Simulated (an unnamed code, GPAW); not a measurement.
# stilbene-4,4'-dithiol between two Ir chains: relaxation, then transmission at several levels

How well does stilbene-4,4'-dithiol between two Ir chains conduct once its atoms have relaxed, and how much do cheaper levels lose?

Main program and level: GPAW 26.7.0 and the unnamed code; unnamed-code plane waves; relaxation of the junction with the lead ends held; PAW set soft_1, in the first sound run; inputs show where later runs differ.

Most raw output is cut from this account.

### Step 1. Set-up

The cell holds 42 atoms: 16 Ir, 2 S, 10 H and 14 C. Cell: a = 13.432 Å, b = 10.877 Å, c = 49.417 Å, α = 90.0°, β = 90.0°, γ = 90.0°. Regions: left lead, 8 atoms (8 Ir); channel, 26 atoms (2 S, 10 H and 14 C); right lead, 8 atoms (8 Ir). Vacuum lies along a and b. The structure is stacked along c, and the current runs across the ab planes.

### Step 2. Relaxing the atoms

Transmission follows bond lengths closely, so the atoms between the held lead ends are relaxed first, from a slightly shaken start that lets symmetry break.

Contents of input.yaml:

```yaml
crystal:
  lattice:
    - [13.4318593712, 0.0, 0.0]
    - [0.0, 10.877073961, 0.0]
    - [0.0, 0.0, 49.4165478214]
  atoms:
    - { symbol: Ir, position: [0.5, 0.5, 0.0232715568] }
    - { symbol: Ir, position: [0.5, 0.5, 0.0698146704] }
    - { symbol: Ir, position: [0.5, 0.5, 0.1163577841] }
    - { symbol: Ir, position: [0.5, 0.5, 0.1629008977] }
    - { symbol: Ir, position: [0.5, 0.5, 0.2094440113] }
    - { symbol: Ir, position: [0.5, 0.5, 0.2559871249] }
    - { symbol: Ir, position: [0.5006805843, 0.4971316254, 0.3029858255] }
    - { symbol: Ir, position: [0.5021007472, 0.4946188602, 0.3482828197] }
[... 30 atom lines left out ...]
    - { symbol: Ir, position: [0.5, 0.5, 0.8370991023] }
    - { symbol: Ir, position: [0.5, 0.5, 0.8836422159] }
    - { symbol: Ir, position: [0.5, 0.5, 0.9301853296] }
    - { symbol: Ir, position: [0.5, 0.5, 0.9767284432] }
kpoints:
  mp_grid: { grid: [1, 1, 2] }
hamiltonian:
  xc: pbe
  pseudopotentials: { kind: paw, paw: { folder: soft_1 } }
scf:
  occupations: { method: fermi_dirac, width: 0.1 }
relax:
  f_tol: 0.03
  max_steps: 80
  constraints: [{ sites: [0, 1, 2, 3, 4, 5, 36, 37, 38, 39, 40, 41] }]
```

Launch:

```sh
$ dft run input.yaml --threads 4 --pin off --max-ram 8192MiB --backend cpu --events-out ev --progress --plain --runs-dir out
```

It took 22 min on 4 threads of Arm Neoverse V1, shared host; peak memory 7.2 GiB.

Step by step:

| step | energy less that of the first step (eV) | largest force component (eV/Å) |
| --- | --- | --- |
| 1 | 0.0000 | 5.2150 |
| 2 | -1.3485 | 2.1269 |
| 3 | -1.7945 | 0.5524 |
| 4 | -2.0879 | 0.5487 |
| 5 | -2.3871 | 0.5173 |
| 6 | -2.6831 | 0.3831 |
| 7 | -2.9442 | 0.2782 |
| 8 | -3.1490 | 0.2635 |
| 9 | -3.3001 | 0.1453 |
| 10 | -3.3576 | 0.1102 |
| 11 | -3.3804 | 0.0433 |
| 12 | -3.3872 | 0.0776 |
| 13 | -3.3898 | 0.0566 |
| 14 | -3.3923 | 0.0375 |
| 15 | -3.3939 | 0.0365 |
| 16 | -3.3945 | 0.0301 |
| 17 | -3.3948 | 0.0215 |

The atoms that moved most (Å):

| atom | dx | dy | dz | length |
| --- | --- | --- | --- | --- |
| Ir36 | 1.061 | -1.057 | 0.540 | 1.592 |
| Ir7 | -0.985 | -1.086 | -0.572 | 1.574 |
| H21 | 0.228 | 1.154 | 0.019 | 1.176 |
| Ir35 | 0.562 | -0.776 | 0.671 | 1.170 |
| Ir8 | -0.465 | -0.748 | -0.619 | 1.076 |
| H27 | -0.054 | 1.033 | -0.023 | 1.035 |
| H33 | -0.206 | 0.751 | -0.017 | 0.779 |
| H22 | -0.334 | -0.605 | -0.132 | 0.703 |

This step gave:

```yaml
free_energy: -196406.5583 eV
smearing_term_ts: 1.573 eV
symmetry_operations: 1
```

The relaxation lowered the energy of the cell by 3.39 eV.

### Step 3. Plane-wave reference (PBE)

A plane-wave run comes first: its basis does not favour the atoms, so it serves as the reference for the orbital bases.

This step: unnamed-code plane waves; Landauer transmission by layers, zero bias; PAW set soft_1 (unnamed code).

Contents of input.yaml:

```yaml
crystal:
  lattice:
    - [13.4318593712, 0.0, 0.0]
    - [0.0, 10.877073961, 0.0]
    - [0.0, 0.0, 49.4165478214]
  atoms:
    - { symbol: Ir, position: [0.5, 0.5, 0.0232715568] }
    - { symbol: Ir, position: [0.5, 0.5, 0.0698146704] }
    - { symbol: Ir, position: [0.5, 0.5, 0.1163577841] }
    - { symbol: Ir, position: [0.5, 0.5, 0.1629008977] }
    - { symbol: Ir, position: [0.5, 0.5, 0.2094440113] }
    - { symbol: Ir, position: [0.5, 0.5, 0.2559871249] }
    - { symbol: Ir, position: [0.4273258157, 0.397326667, 0.2914175494] }
    - { symbol: Ir, position: [0.4674730689, 0.4258662669, 0.3357641643] }
[... 30 atom lines left out ...]
    - { symbol: Ir, position: [0.5, 0.5, 0.8370991023] }
    - { symbol: Ir, position: [0.5, 0.5, 0.8836422159] }
    - { symbol: Ir, position: [0.5, 0.5, 0.9301853296] }
    - { symbol: Ir, position: [0.5, 0.5, 0.9767284432] }
kpoints:
  mp_grid: { grid: [1, 1, 2] }
hamiltonian:
  xc: pbe
  pseudopotentials: { kind: paw, paw: { folder: soft_1 } }
scf:
  occupations: { method: fermi_dirac, width: 0.1 }
output:
  transmission:
    leads: [[0, 1]]
    e_range: [-2, 2]
    de: 0.025
    kmesh: [1, 1]
    reduced_basis: true
  write_potential: true
  write_density: true
  volumetric_format: npy
```

The job ended after 5.8 min (4 threads; peak memory 7 GiB).

The run ended with an error after its SCF cycle had converged; no result of it is taken.

The program's message: “Error: transmission: the layers need 6.98 GiB and 6.88 GiB are left: raise the memory limit; a lower cutoff, a narrower range of energies or a smaller cross-section takes less, and so, most of all in …”

### Step 4. GPAW, dzp

Localised orbitals split the wire into layers that couple to their neighbours alone, which is what the Green's function method needs; double zeta with polarisation is the usual level for numbers.

This step: GPAW LCAO, PAW setups; Landauer transmission from Green's functions with principal layers (ASE), zero bias (GPAW 26.7.0).

Contents of run.py:

```python
import json
import numpy as np
from ase import Atoms
from ase.transport.calculators import TransportCalculator
from gpaw import GPAW, FermiDirac
from gpaw.lcao.tools import get_lcao_hamiltonian
from scipy.linalg import eigh

# The junction with lead layers at both ends, along the third cell vector
device = Atoms(
    ['Ir', 'Ir', 'Ir', 'Ir', 'Ir', 'Ir', 'Ir', 'Ir', 'S', 'H', 'C', 'C', 'H', 'C', 'C', 'H', 'C', 'C', 'H', 'C', 'H', 'H', 'C', 'H', 'C', 'C', 'H', 'C', 'C', 'H', 'C', 'C', 'H', 'S', 'Ir', 'Ir', 'Ir', 'Ir', 'Ir', 'Ir', 'Ir', 'Ir'],
    positions=[
        [6.71593, 5.43854, 1.15000],
        [6.71593, 5.43854, 3.45000],
        [6.71593, 5.43854, 5.75000],
        [6.71593, 5.43854, 8.05000],
        [6.71593, 5.43854, 10.35000],
        [6.71593, 5.43854, 12.65000],
        [5.73978, 4.32175, 14.40085],
        [6.27903, 4.63218, 16.59231],
        [5.19399, 3.92421, 18.34173],
        [7.78359, 4.62322, 19.89030],
        [5.65850, 4.20987, 20.04308],
        [6.94128, 4.48775, 20.56943],
        [3.59333, 3.83602, 20.58061],
        [4.59414, 4.04791, 20.95959],
        [7.14672, 4.56717, 21.94409],
        [8.15576, 4.77524, 22.30403],
        [4.80658, 4.15056, 22.32618],
        [6.08933, 4.39278, 22.87630],
        [3.95891, 4.02073, 23.00217],
        [6.21659, 4.42793, 24.33070],
        [8.31447, 4.41088, 24.56519],
        [5.25622, 4.39552, 24.85502],
        [7.35298, 4.43746, 25.08782],
        [9.61286, 4.06871, 26.42626],
        [7.47793, 4.41705, 26.54280],
        [8.76184, 4.19539, 27.09841],
        [5.40626, 4.78034, 27.10552],
        [6.41612, 4.58769, 27.47065],
        [8.97140, 4.10993, 28.46650],
        [9.97345, 3.91467, 28.85044],
        [6.61814, 4.52480, 28.84642],
        [7.90291, 4.26927, 29.37897],
        [5.77298, 4.65802, 29.52224],
        [8.37197, 4.02166, 31.08291],
        [7.24224, 4.67673, 32.82357],
        [7.77752, 4.39571, 35.02019],
        [6.71593, 5.43854, 36.76655],
        [6.71593, 5.43854, 39.06655],
        [6.71593, 5.43854, 41.36655],
        [6.71593, 5.43854, 43.66655],
        [6.71593, 5.43854, 45.96655],
        [6.71593, 5.43854, 48.26655]],
    cell=[[13.43186, 0.0, 0.0], [0.0, 10.87707, 0.0], [0.0, 0.0, 49.41655]],
    pbc=True)

# One principal layer of the lead: the first 5 atoms of the device
lead = Atoms(
    ['Ir', 'Ir', 'Ir', 'Ir', 'Ir'],
    positions=[
        [6.71593, 5.43854, 1.15000],
        [6.71593, 5.43854, 3.45000],
        [6.71593, 5.43854, 5.75000],
        [6.71593, 5.43854, 8.05000],
        [6.71593, 5.43854, 10.35000]],
    cell=[[13.43186, 0.0, 0.0], [0.0, 10.87707, 0.0], [0.0, 0.0, 11.5]],
    pbc=True)

settings = dict(mode='lcao', basis='dzp', xc='PBE', h=0.2,
                occupations=FermiDirac(0.1), maxiter=250,
                mixer=dict(beta=0.1, nmaxold=8, weight=100.0),
                convergence=dict(density=0.0001))
energies = np.arange(-2, 2 + 1e-9, 0.025)
eta = 0.0001
n1, n2 = 1, 1
# k and -k transmit alike, so half of the mesh across the current serves
mesh = [(i, j) for i in range(n1) for j in range(n2) if (i, j) <= (-i % n1, -j % n2)]
weights = np.array([1 if (i, j) == (-i % n1, -j % n2) else 2 for i, j in mesh]) / (n1 * n2)

# [... helper functions left out ...]
fermi_lead = ground_state(lead, (1, 1, 10), 'lead.txt')
fermi_device = ground_state(device, (1, 1, 2), 'device.txt')
# [... loop over the mesh left out, but for ...]
        # Shift the lead onto the potential of the device's first layer
        shift = ((H[:, 0, 0] - H0[:, 0, 0]) / S0[0, 0]).real.mean()
# [...]
kT = 8.617333e-5 * 300
bias = [0.1, 0.2, 0.5, 1.0, 1.5, 2.0]
# [... integrals and printing left out ...]
```

Launch:

```sh
$ OMP_NUM_THREADS=1 OPENBLAS_NUM_THREADS=1 python run.py
```

Numbers from this step:

```yaml
conductance: 0.7657 G₀
largest_coupling_past_the_next_principal_layer: 1.48e-6 eV
largest_misfit_of_the_first_principal_layer: 0.1305 eV
shift_that_aligns_the_lead: -0.005225 eV
basis_functions_of_the_junction: 690
basis_functions_of_a_principal_layer: 135
transmission_at_the_fermi_level_one_spin: 0.8202
```

One spin. Transmission, zone mean against energy, zero at the Fermi level:

| energy (eV) | transmission, zone mean |
| --- | --- |
| -2.000 | 0.997 |
| -1.800 | 0.788 |
| -1.600 | 0.177 |
| -1.400 | 0.0644 |
| -1.200 | 0.375 |
| -1.150 | 0.908 |
| -1.000 | 0.0896 |
| -0.800 | 0.0832 |
| -0.600 | 0.0720 |
| -0.400 | 0.0780 |
| -0.200 | 0.222 |
| 0.000 | 0.820 |
| 0.075 | 0.855 |
| 0.200 | 0.214 |
| 0.400 | 0.734 |
| 0.425 | 0.739 |
| 0.600 | 0.0350 |
| 0.800 | 0.00299 |
| 1.000 | 0.00112 |
| 1.200 | 9.6e-4 |
| 1.400 | 0.00168 |
| 1.600 | 0.00713 |
| 1.800 | 0.485 |
| 1.825 | 0.969 |
| 2.000 | 6.0e-4 |

Not self-consistent under bias; the bias window is split evenly. Table of current through one cell, from the zero-bias transmission by bias:

| bias (V) | current through one cell, from the zero-bias transmission (μA) |
| --- | --- |
| 0.100 | 5.77 |
| 0.200 | 10.6 |
| 0.500 | 17.9 |
| 1.000 | 29.2 |
| 1.500 | 32.2 |
| 2.000 | 33.8 |

The transmission of the three most open eigenchannels by energy, zero at the Fermi level:

| energy (eV) | channel 1 | channel 2 | channel 3 |
| --- | --- | --- | --- |
| -2.000 | 0.997 | 6.4e-6 | 1.6e-6 |
| -1.800 | 0.788 | 2.9e-6 | 5.0e-7 |
| -1.600 | 0.177 | 6.1e-7 | 1.2e-7 |
| -1.400 | 0.0644 | 1.9e-7 | 2.2e-8 |
| -1.200 | 0.375 | 3.8e-7 | 1.7e-7 |
| -1.000 | 0.0896 | 1.2e-6 | 7.4e-7 |
| -0.800 | 0.0832 | 1.9e-6 | 1.7e-6 |
| -0.600 | 0.0720 | 1.9e-6 | 8.9e-7 |
| -0.400 | 0.0780 | 1.6e-6 | 5.1e-7 |
| -0.200 | 0.222 | 1.1e-6 | 3.8e-7 |
| 0.000 | 0.820 | 5.4e-7 | 1.0e-7 |
| 0.200 | 0.214 | 9.3e-7 | 1.2e-9 |
| 0.400 | 0.734 | 1.2e-6 | 4.5e-10 |
| 0.600 | 0.0350 | 1.0e-6 | 1.6e-10 |
| 0.800 | 0.00299 | 7.3e-7 | 2.1e-11 |
| 1.000 | 0.00112 | 3.1e-7 | 0 |
| 1.200 | 9.6e-4 | 1.8e-7 | 1.7e-11 |
| 1.400 | 0.00168 | 1.3e-7 | 2.1e-10 |
| 1.600 | 0.00713 | 1.1e-7 | 1.7e-9 |
| 1.800 | 0.485 | 9.3e-8 | 6.6e-9 |
| 2.000 | 6.0e-4 | 0 | 0 |

Couplings past the next layer reach 1.5e-6 eV, small enough to drop; the matrix elements of the cell's first layer differ from the bulk lead's by up to 0.13 eV. That layer keeps its own values in the calculation, and only beyond it is the lead taken as perfect. The Fermi levels of lead and junction count from different zeros of potential, one for each periodic cell; with both set to zero, the small remaining shift is what aligns them. Without spin-orbit coupling, which is large for these atoms, channel counts and T are those of the scalar-relativistic bands. By hand: G = 0.7657 × 77.48 μS = 59.3 μS, a resistance of 16.9 kΩ; at 0.1 V a linear junction would pass 5.93 μA, and the integral over the bias window gives 5.77 μA.

### Step 5. GPAW, szp: basis = "szp(dzp)"

One radial function a shell plus polarisation makes the matrices smaller; the question is what that costs.

Edit run.py of step 4 so:

```diff
@@ -69,3 +69,3 @@
 
-settings = dict(mode='lcao', basis='dzp', xc='PBE', h=0.2,
+settings = dict(mode='lcao', basis='szp(dzp)', xc='PBE', h=0.2,
                 occupations=FermiDirac(0.1), maxiter=250,
```

Numbers from this step:

- conductance: 0.8062 G₀
- largest misfit of the first principal layer: 0.1328 eV
- shift that aligns the lead: -0.003880 eV
- basis functions of the junction: 424
- basis functions of a principal layer: 75
- transmission at the Fermi level (one spin): 0.8695

One spin. Table of transmission, zone mean by energy, zero at the Fermi level:

| energy (eV) | transmission, zone mean |
| --- | --- |
| -2.000 | 0.930 |
| -1.900 | 0.806 |
| -1.800 | 0.596 |
| -1.700 | 0.422 |
| -1.600 | 0.338 |
| -1.500 | 0.433 |
| -1.400 | 0.991 |
| -1.300 | 0.0691 |
| -1.200 | 0.0133 |
| -1.100 | 0.00743 |
| -1.000 | 0.00807 |
| -0.900 | 0.0131 |
| -0.800 | 0.0200 |
| -0.700 | 0.0256 |
| -0.600 | 0.0289 |
| -0.500 | 0.0332 |
| -0.400 | 0.0475 |
| -0.300 | 0.0920 |
| -0.200 | 0.230 |
| -0.100 | 0.586 |
| 0.000 | 0.870 |
| 0.100 | 0.458 |
| 0.200 | 0.214 |
| 0.300 | 0.401 |
| 0.375 | 0.657 |
| 0.400 | 0.652 |
| 0.500 | 0.168 |
| 0.600 | 0.0262 |
| 0.700 | 0.00794 |
| 0.800 | 0.00442 |
| 0.900 | 0.00312 |
| 1.000 | 0.00302 |
| 1.100 | 0.00397 |
| 1.200 | 0.00761 |
| 1.300 | 0.0289 |
| 1.400 | 0.979 |
| 1.500 | 0.0344 |
| 1.600 | 0.0114 |
| 1.700 | 0.00694 |
| 1.800 | 0.00516 |
| 1.900 | 0.00331 |
| 2.000 | 1.3e-4 |

Not self-consistent under bias; the bias window is split evenly. The current through one cell, from the zero-bias transmission by bias:

| bias (V) | current through one cell, from the zero-bias transmission (μA) |
| --- | --- |
| 0.100 | 6.06 |
| 0.200 | 11.1 |
| 0.500 | 18.6 |
| 1.000 | 28.5 |
| 1.500 | 30.0 |
| 2.000 | 30.4 |

Table of transmission of the three most open eigenchannels by energy, zero at the Fermi level:

| energy (eV) | channel 1 | channel 2 | channel 3 |
| --- | --- | --- | --- |
| -2.000 | 0.930 | 2.4e-6 | 2.2e-7 |
| -1.900 | 0.806 | 1.5e-6 | 1.4e-7 |
| -1.800 | 0.596 | 1.2e-6 | 9.2e-8 |
| -1.700 | 0.422 | 1.6e-6 | 5.8e-8 |
| -1.600 | 0.338 | 6.4e-6 | 4.2e-8 |
| -1.500 | 0.433 | 3.1e-7 | 4.8e-9 |
| -1.400 | 0.991 | 1.4e-7 | 3.5e-10 |
| -1.300 | 0.0691 | 5.1e-8 | 2.6e-8 |
| -1.200 | 0.0133 | 9.7e-8 | 5.0e-8 |
| -1.100 | 0.00743 | 1.8e-7 | 5.6e-8 |
| -1.000 | 0.00807 | 3.7e-7 | 8.5e-8 |
| -0.900 | 0.0131 | 6.0e-7 | 2.1e-7 |
| -0.800 | 0.0200 | 6.0e-7 | 5.5e-7 |
| -0.700 | 0.0256 | 1.2e-6 | 3.4e-7 |
| -0.600 | 0.0289 | 1.4e-6 | 2.1e-7 |
| -0.500 | 0.0332 | 1.3e-6 | 1.6e-7 |
| -0.400 | 0.0475 | 1.2e-6 | 1.6e-7 |
| -0.300 | 0.0920 | 9.6e-7 | 1.7e-7 |
| -0.200 | 0.230 | 7.7e-7 | 1.9e-7 |
| -0.100 | 0.586 | 6.2e-7 | 1.5e-7 |
| 0.000 | 0.870 | 4.8e-7 | 7.4e-8 |
| 0.100 | 0.458 | 2.8e-7 | 7.4e-9 |
| 0.200 | 0.214 | 8.9e-7 | 4.3e-10 |
| 0.300 | 0.401 | 9.9e-7 | 3.0e-10 |
| 0.400 | 0.652 | 9.5e-7 | 2.1e-10 |
| 0.500 | 0.168 | 8.7e-7 | 1.4e-10 |
| 0.600 | 0.0262 | 7.7e-7 | 8.1e-11 |
| 0.700 | 0.00793 | 6.8e-7 | 3.8e-11 |
| 0.800 | 0.00442 | 6.3e-7 | 1.1e-12 |
| 0.900 | 0.00312 | 3.3e-7 | 0 |
| 1.000 | 0.00302 | 2.3e-7 | 0 |
| 1.100 | 0.00397 | 1.7e-7 | 2.1e-12 |
| 1.200 | 0.00761 | 1.4e-7 | 1.1e-11 |
| 1.300 | 0.0289 | 1.2e-7 | 4.0e-11 |
| 1.400 | 0.979 | 1.1e-7 | 1.3e-10 |
| 1.500 | 0.0344 | 9.9e-8 | 3.7e-10 |
| 1.600 | 0.0114 | 9.6e-8 | 9.6e-10 |
| 1.700 | 0.00694 | 9.7e-8 | 2.1e-9 |
| 1.800 | 0.00516 | 1.0e-7 | 3.6e-9 |
| 1.900 | 0.00331 | 1.1e-7 | 3.1e-9 |
| 2.000 | 1.3e-4 | 0 | 0 |

The conductance, 0.806 G₀, lies 5.3 % above that of the dzp run.

### Step 6. Minimal basis

One function for each valence shell of the setup, as for a first survey of a large system.

Edit run.py of step 5 so:

```diff
@@ -69,3 +69,3 @@
 
-settings = dict(mode='lcao', basis='szp(dzp)', xc='PBE', h=0.2,
+settings = dict(mode='lcao', basis='sz(dzp)', xc='PBE', h=0.2,
                 occupations=FermiDirac(0.1), maxiter=250,
```

Numbers from this step:

```yaml
conductance: 0.7497 G₀
largest_coupling_past_the_next_principal_layer: 1.47e-6 eV
largest_misfit_of_the_first_principal_layer: 0.1059 eV
shift_that_aligns_the_lead: -0.002319 eV
basis_functions_of_the_junction: 266
basis_functions_of_a_principal_layer: 60
transmission_at_the_fermi_level_one_spin: 0.8268
open_channels_of_the_lead_at_the_fermi_level_one_spin: 6
```

The conductance, 0.750 G₀, lies 2.1 % below that of the dzp run.

### Step 7. revPBE in the dzp basis: xc = "revPBE"

Back in the dzp basis, the functional changes from PBE to revPBE, to set the spread between functionals beside that between bases.

Edit run.py of step 6 so:

```diff
@@ -69,3 +69,3 @@
 
-settings = dict(mode='lcao', basis='sz(dzp)', xc='PBE', h=0.2,
+settings = dict(mode='lcao', basis='dzp', xc='revPBE', h=0.2,
                 occupations=FermiDirac(0.1), maxiter=250,
```

This step gave:

```yaml
conductance: 0.7601 G₀
largest_misfit_of_the_first_principal_layer: 0.1285 eV
shift_that_aligns_the_lead: -0.005029 eV
basis_functions_of_the_junction: 690
basis_functions_of_a_principal_layer: 135
transmission_at_the_fermi_level_one_spin: 0.8135
```

The conductance, 0.760 G₀, lies 0.7 % below that of the dzp run.

### Step 8. Without the relaxation: geometry = "as built"

The dzp basis with PBE on the structure as first built shows what the relaxation was worth.

Edit run.py of step 7 so:

```diff
@@ -18,32 +18,32 @@
         [6.71593, 5.43854, 12.65000],
-        [5.73978, 4.32175, 14.40085],
-        [6.27903, 4.63218, 16.59231],
-        [5.19399, 3.92421, 18.34173],
-        [7.78359, 4.62322, 19.89030],
-        [5.65850, 4.20987, 20.04308],
-        [6.94128, 4.48775, 20.56943],
-        [3.59333, 3.83602, 20.58061],
-        [4.59414, 4.04791, 20.95959],
-        [7.14672, 4.56717, 21.94409],
-        [8.15576, 4.77524, 22.30403],
-        [4.80658, 4.15056, 22.32618],
-        [6.08933, 4.39278, 22.87630],
-        [3.95891, 4.02073, 23.00217],
-        [6.21659, 4.42793, 24.33070],
-        [8.31447, 4.41088, 24.56519],
-        [5.25622, 4.39552, 24.85502],
-        [7.35298, 4.43746, 25.08782],
-        [9.61286, 4.06871, 26.42626],
-        [7.47793, 4.41705, 26.54280],
-        [8.76184, 4.19539, 27.09841],
-        [5.40626, 4.78034, 27.10552],
-        [6.41612, 4.58769, 27.47065],
-        [8.97140, 4.10993, 28.46650],
-        [9.97345, 3.91467, 28.85044],
-        [6.61814, 4.52480, 28.84642],
-        [7.90291, 4.26927, 29.37897],
-        [5.77298, 4.65802, 29.52224],
-        [8.37197, 4.02166, 31.08291],
-        [7.24224, 4.67673, 32.82357],
-        [7.77752, 4.39571, 35.02019],
+        [6.71593, 5.43854, 14.95000],
+        [6.71593, 5.43854, 17.25000],
+        [5.24557, 3.99909, 18.48533],
+        [7.73056, 4.29097, 19.99692],
+        [5.58580, 4.11833, 20.22686],
+        [6.89554, 4.25190, 20.69180],
+        [3.50874, 3.95901, 20.80277],
+        [4.53555, 4.06614, 21.14479],
+        [7.15182, 4.33789, 22.06490],
+        [8.17939, 4.46163, 22.39833],
+        [4.79229, 4.15331, 22.51724],
+        [6.10366, 4.27728, 22.99165],
+        [3.95602, 4.11211, 23.21174],
+        [6.32733, 4.39455, 24.43929],
+        [8.10601, 3.25000, 24.54231],
+        [5.58327, 4.97444, 24.98010],
+        [7.36231, 3.83051, 25.08307],
+        [9.73468, 4.09966, 26.31174],
+        [7.58592, 3.94777, 26.53073],
+        [8.89763, 4.06591, 27.00570],
+        [5.51080, 3.75716, 27.12387],
+        [6.53762, 3.88700, 27.45731],
+        [9.15421, 4.15209, 28.37825],
+        [10.18186, 4.24838, 28.72096],
+        [6.79368, 3.97257, 28.83049],
+        [8.10263, 4.11388, 29.29534],
+        [5.96015, 3.91622, 29.52600],
+        [8.44414, 4.21410, 31.03782],
+        [6.71593, 5.43854, 32.16655],
+        [6.71593, 5.43854, 34.46655],
         [6.71593, 5.43854, 36.76655],
@@ -69,3 +69,3 @@
 
-settings = dict(mode='lcao', basis='dzp', xc='revPBE', h=0.2,
+settings = dict(mode='lcao', basis='dzp', xc='PBE', h=0.2,
                 occupations=FermiDirac(0.1), maxiter=250,
```

This step gave:

```
conductance                                    : 0.4100 G₀
largest coupling past the next principal layer : 1.48e-6 eV
largest misfit of the first principal layer    : 0.1924 eV
shift that aligns the lead                     : -0.008905 eV
transmission at the Fermi level (one spin)     : 0.4357
```

The conductance, 0.410 G₀, lies 46 % below that of the dzp run.

[end of part 1 of 2]

[Logs are printed without paths, hosts, clocks, repeated set-up lines and the standing remarks that a program may print on its own settings, such as how far it seeks lower states.]

[Hosts, paths, dates, database ids (printed as entryN), source tags and the programs' standing remarks are cut or masked in the printed files.]
